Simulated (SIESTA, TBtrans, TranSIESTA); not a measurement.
# Green-function transport: 7 atomic layers of Ge(001), Ge-terminated, between Au(100) leads (relaxed at zero bias, lead layers held), part 4 of 4

A study of how the conductance of 7 atomic layers of Ge(001), Ge-terminated, between Au(100) leads (relaxed at zero bias, lead layers held) changes with the level of theory. The current runs along the third cell vector; the first and last atoms are layers of the leads.

SIESTA 5.4.2, TranSIESTA 5.4.2 and TBtrans 5.4.2; PBE, numerical atomic orbitals (DZP), PseudoDojo norm-conserving files converted to PSML; other levels are named step by step (the session's first sound run).

So far, transmission at the Fermi level: step 5 (transmission at zero bias) 0.407; step 7 (case periodic cell) 0.416; step 9 (case basis SZP, periodic cell) 0.412; step 11 (LDA PseudoDojo norm-conserving, case functional LDA, periodic …) 0.441.

## (13) T(E) at 0 V

This step: PBE, numerical atomic orbitals (DZP), PseudoDojo norm-conserving files converted to PSML; Hamiltonian of the periodic cell between leads' self-energies (TBtrans 5.4.2).

Input file TBT.fdf:

```
TS.Voltage 0 eV
TBT.HS DEV.TSHS
%block TBT.k
  24 0 0 0.0
  0 24 0 0.0
  0 0 1 0.0
%endblock TBT.k
%block TBT.Contour.line
  from -0.62 eV to 0.62 eV
  delta 0.04 eV
  method mid-rule
%endblock TBT.Contour.line
TBT.T.Bulk true
TBT.DOS.Gf true
TBT.T.Eig 0
TBT.Elecs.Eta 0.0001 eV
%include DEV.fdf
```

Run with:

```sh
$ OMP_NUM_THREADS=1 mpirun -n 4 tbtrans TBT.fdf > dense.tbt0.out
```

The log of the run:

```text
[set-up: chosen lines alone; mixer, timer, moment and ruler lines and repeats of a warning are left out throughout]
                           *  WELCOME TO TBtrans  *
reinit: Reading from file TBT.fdf
reinit: System Label: DEV
tbt: Number of transport k-points = 290
tbt: Electronic temperature (reference)             =  300.0000 K
tbt: No applied bias
tbt:           >> Electrodes <<
tbt: >> Left
tbt:   Chemical shift                               =    0.000000 eV
tbt:   Electronic temperature                       =  300.000000 K
[...]
tbt:   Electronic temperature                       =  300.000000 K
tbt:   Electrode self-energy imaginary Eta          =  0.1000E-03 eV
ts:              >> TBtrans contour <<
 Left principal cell is perfect!
 Right principal cell is perfect!
Region (17): [A]-device
  [ 9 -- 25 ]
  [ 1 -- 8 ]
  [ 9 -- 14 ]
  [ 26 -- 33 ]
  [ 19 -- 25 ]
Region (4): [TRI] device region
tbt: [memory] sum of electrode and sparse: 10.395 MB
tbt: Estimated file size of DEV.TBT.nc: 21.381 MB
[...]
Currents (ensure entire Fermi function window):
Left -> Right, V [V] / I [A]:  0.00000     V /  0.00000     A
Left -> Right, V [V] / P [W]:  0.00000     V /  0.00000     W
```

The job ended after 14 min (4 MPI ranks of Arm Neoverse V2, shared host; peak memory 0.21 GiB).

One spin. Transmission against energy, zero at the Fermi level:

```
energy (eV)  transmission
     -0.600         0.348
     -0.560         0.347
     -0.520         0.348
     -0.480         0.344
     -0.440         0.342
     -0.400         0.346
     -0.360         0.349
     -0.320         0.360
     -0.280         0.364
     -0.240         0.369
     -0.200         0.376
     -0.160         0.385
     -0.120         0.392
     -0.080         0.401
     -0.040         0.411
      0.000         0.410
      0.040         0.413
      0.080         0.416
      0.120         0.419
      0.160         0.421
      0.200         0.423
      0.240         0.429
      0.280         0.441
      0.320         0.454
      0.360         0.470
      0.400         0.478
      0.440         0.486
      0.480         0.494
      0.520         0.494
      0.560         0.500
      0.600         0.505
```

The conductance is 0.410 G0, 0.90 % over that of the case PBE, DZP. Per area that is a resistance of 0.00547 Ω µm², or 4.28 fΩ m² once the contact resistance of the lead's 1.891 channels (thermal mean) is taken off.

## (14) The ladder of levels

This step: transmission of one junction over levels of basis, functional and code, with cost (SIESTA post-processed).

The levels are set side by side. They share one geometry, unless a row names other leads, so they differ by the settings that each row names.

Times from shared hosts. Ladder, by row:

| level | program | T at E_F, sum over listed spins | conductance (G0) | r.m.s. of T(E) from the first row | core-minutes, all zero-bias steps |
| --- | --- | --- | --- | --- | --- |
| PBE, DZP | TBtrans | 0.407 | 0.4066 | 0 | 43.36 |
| periodic cell | TBtrans | 0.4163 | 0.4164 | 0.01103 | 37.06 |
| basis SZP, periodic cell | TBtrans | 0.4125 | 0.4132 | 0.01274 | 13.46 |
| functional LDA, periodic cell | TBtrans | 0.4406 | 0.4407 | 0.028 | 34.21 |
| periodic cell, transverse k mesh 24×24 | TBtrans | 0.4099 | 0.4103 | 0.02298 | 88.26 |

1e-10 stands for smaller values and for energies where a level's lead has no channel. Table of transmission by energy, zero at the Fermi level:

```
energy (eV)  PBE, DZP  periodic cell  basis SZP, periodic cell  functional LDA, periodic cell  periodic cell, transverse k mesh …
     -0.600     0.391          0.388                     0.388                          0.400                               0.348
     -0.560     0.396          0.390                     0.387                          0.400                               0.347
     -0.520     0.393          0.382                     0.381                          0.389                               0.348
     -0.440     0.377          0.364                     0.374                          0.401                               0.342
     -0.400     0.385          0.372                     0.371                          0.391                               0.346
     -0.360     0.382          0.365                     0.359                          0.379                               0.349
     -0.320     0.372          0.352                     0.346                          0.365                               0.360
     -0.280     0.357          0.341                     0.344                          0.355                               0.364
     -0.200     0.348          0.357                     0.370                          0.376                               0.376
     -0.160     0.362          0.373                     0.383                          0.398                               0.385
     -0.120     0.379          0.389                     0.398                          0.422                               0.392
     -0.080     0.397          0.405                     0.403                          0.430                               0.401
     -0.040     0.403          0.411                     0.407                          0.435                               0.411
      0.000     0.407          0.416                     0.412                          0.441                               0.410
      0.040     0.411          0.422                     0.419                          0.446                               0.413
      0.080     0.417          0.430                     0.428                          0.453                               0.416
      0.120     0.425          0.440                     0.439                          0.462                               0.419
      0.160     0.437          0.443                     0.428                          0.465                               0.421
      0.200     0.439          0.438                     0.437                          0.457                               0.423
      0.280     0.440          0.452                     0.445                          0.471                               0.441
      0.320     0.447          0.455                     0.441                          0.475                               0.454
      0.360     0.451          0.458                     0.447                          0.476                               0.470
      0.400     0.459          0.466                     0.463                          0.483                               0.478
      0.440     0.472          0.482                     0.480                          0.498                               0.486
      0.520     0.490          0.494                     0.502                          0.542                               0.494
      0.560     0.511          0.529                     0.521                          0.552                               0.500
      0.600     0.527          0.538                     0.525                          0.563                               0.505
```

## (15) Results

* conductance, PBE, DZP: 0.407 G₀
* conductance, periodic cell: 0.416 G₀
* conductance, basis SZP, periodic cell: 0.413 G₀
* conductance, functional LDA, periodic cell: 0.441 G₀
* conductance, periodic cell, transverse k mesh 24×24: 0.410 G₀
* largest force component left on a free atom in the relaxation shown, at its settings: 0.0778 eV/Å

What this shows: The conductance is 0.407 G0 by PBE, DZP and spans 0.407 (PBE, DZP) to 0.441 G0 (functional LDA, periodic cell) over the 5 levels of the ladder counted here; side tests aren't counted. So the choice hardly matters here. In the case PBE, DZP the junction passes 21 % of what the lead's channels allow. Among rungs that give a conductance the cost spans 13 to 88 core-minutes on shared hosts, where costs within about 30 % count as alike and the number of cycles enters too; among the ladder's rungs the cheapest within 10 % of the conductance by PBE, DZP is basis SZP, periodic cell, a match at the Fermi level that need not hold over the whole curve. T(E) is not on one transverse mesh throughout (12×12 and 24×24), so differences between cases hold the meshes' errors too. TranSIESTA warns that the electrodes have fewer than the 20 k-points along the current that it recommends. The first level has open boundaries; rungs on a periodic cell are best compared with each other, since against an open run the change of boundary enters too. The film is strained to the lead's lattice, with one termination and registry. Spin-orbit coupling is left out. Of the session's 17 records, 4 are not shown: repeated electrode runs and relaxations, cycles of the same form as earlier ones, some side tests of settings, or summaries that rest on unsound runs.

[Logs are printed without paths, hosts, clocks, repeated set-up lines and the standing remarks that a program may print on its own settings, such as how far it seeks lower states.]

[Hosts, paths, dates, database ids (printed as entryN), source tags and the programs' standing remarks are cut or masked in the printed files.]

[The hand estimate by Mott's formula is printed only where it lies within 25 % of the full integral.]
